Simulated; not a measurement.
**What do other settings change for random alloy of the zinc-blende GaP-GaAs line, x = 0.75 (64 atoms)?**

The cell holds 64 atoms: 32 Ga, 8 P and 24 As. Its edges and angles: a = 11.380 Å, b = 11.380 Å, c = 11.380 Å, α = 90.0°, β = 90.0°, γ = 90.0°. It derives from GaP (zinc-blende GaP-GaAs) and GaAs, repeated 2×2×2. Zinc-blende GaP-GaAs: 64 atoms, 24 of 32 P sites given to As at random, cell and internal coordinates interpolated linearly between the end members (Vegard's rule); not relaxed, displaced by a Gaussian of 0.02 Å. Lattice constants are starting values near those of PBE.

Geometry: as built.

Reference run: Kohn-Sham DFT, PBE, PAW (set soft_2), plane waves, cutoff 420 eV, Γ point, fixed occupations.

```
r.m.s. force component                           : 0.3119 eV/Å
pressure                                         : 0.09462 GPa
gap (highest filled to lowest empty level) : 0.436 eV
SCF cycles                                       : 9
time                                             : 20 s on 4 threads of Intel Xeon Platinum 8375C at 2.90GHz (Ice Lake), shared host
```

**Question.** The same geometry is run again with each of these changes. How far do the results move, and how long does each run take?
- functional HSE06
- functional r2SCAN (500 eV)
- functional LDA
- functional PBEsol

Each row is set against the plane-wave reference (Kohn-Sham DFT, PBE, PAW (set soft_2), plane waves; r.m.s. force component 0.312 eV/Å). Times are for 4 threads of Intel Xeon Platinum 8375C at 2.90GHz (Ice Lake), shared host. The reference's time includes grids, which some other runs skip.

```
                       run  Δ force, r.m.s. (meV/Å)  share of r.m.s. force (%)  Δ pressure (GPa)  Δ gap (eV)  cycles     time  host memory (GiB)
                 reference                        -                          -                 -           -       9     20 s                2.3
          functional HSE06                     12.0                       3.84             -2.06       0.942      24  6.2 min                5.2
functional r2SCAN (500 eV)                     11.8                       3.80             -2.63       0.487       9     47 s                4.7
            functional LDA                     29.5                       9.44             -4.81      -0.235       8     16 s                2.1
         functional PBEsol                     15.7                       5.04             -2.85     -0.0759       8     16 s                2.3
```

Among the changes of functional, dispersion, potentials or spin set against this reference, functional LDA moves the forces most, by 29 meV/Å r.m.s. (9.4 %). The gap changes by +0.94 eV with HSE06. 

[Logs are printed without paths, hosts, clocks, repeated set-up lines and the standing remarks that a program may print on its own settings, such as how far it seeks lower states.]

[Hosts, paths, dates, database ids (printed as entryN), source tags and the programs' standing remarks are cut or masked in the printed files.]
